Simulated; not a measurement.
Computed results, one entry a study.

```xyz
14
Lattice="3.519 0.000 0.000 -1.760 3.048 0.000 0.000 0.000 33.189" Properties=species:S:1:pos:R:3 subject="Y2C(OH)2 MXene bilayer (AA) in a perpendicular field" method="plane-wave DFT, PBEsol-D3(BJ), built-in PAW (and 3 further levels or steps)" program="unnamed code" settings_of_one_run="cutoff 420 eV, 18×18×1 k-mesh, Fermi-Dirac occupations, smearing width 0.05 eV, 2 layers, stack Y2C(OH)2 MXene bilayer (AA), PAW set soft 2" cost="13 runs, 25 min in all on 4 threads of Arm Neoverse V2, shared host (the runs of this entry)" notes="The program’s warnings: xc potential rough in thin density. Semilocal functionals give gaps that are too small, and excitons are not included. The field series itself is without spin-orbit coupling. The MXene’s terminations sit over the metal atoms of its far layer; the site over carbon or nitrogen, which some compounds prefer, was not run." gap_without_field="0.480 eV" ionisation_energy_upper_face="1.52 eV" electron_affinity_upper_face="1.04 eV" equivalent_conductor_thickness_atoms_held="15.8 Å" equivalent_conductor_thickness_atoms_relaxed="16.1 Å"
H     0.000    2.032    9.000
O     0.000    2.032    9.970
Y     1.760    1.016   11.254
C     0.000    0.000   12.621
Y     0.000    2.032   13.984
O     1.760    1.016   15.278
H     1.760    1.016   16.252
H     0.000    2.032   16.937
O     0.000    2.032   17.911
Y     1.760    1.016   19.205
C     0.000    0.000   20.568
Y     0.000    2.032   21.935
O     1.760    1.016   23.219
H     1.760    1.016   24.189
```

[Logs are printed without paths, hosts, clocks, repeated set-up lines and the standing remarks that a program may print on its own settings, such as how far it seeks lower states.]

[Hosts, paths, dates, database ids (printed as entryN), source tags and the programs' standing remarks are cut or masked in the printed files.]

[Maps of the electrostatic potential energy from the program leave out the sawtooth potential of an applied field or a dipole correction, so their vacuum need not be flat; planar profiles and work functions include it.]
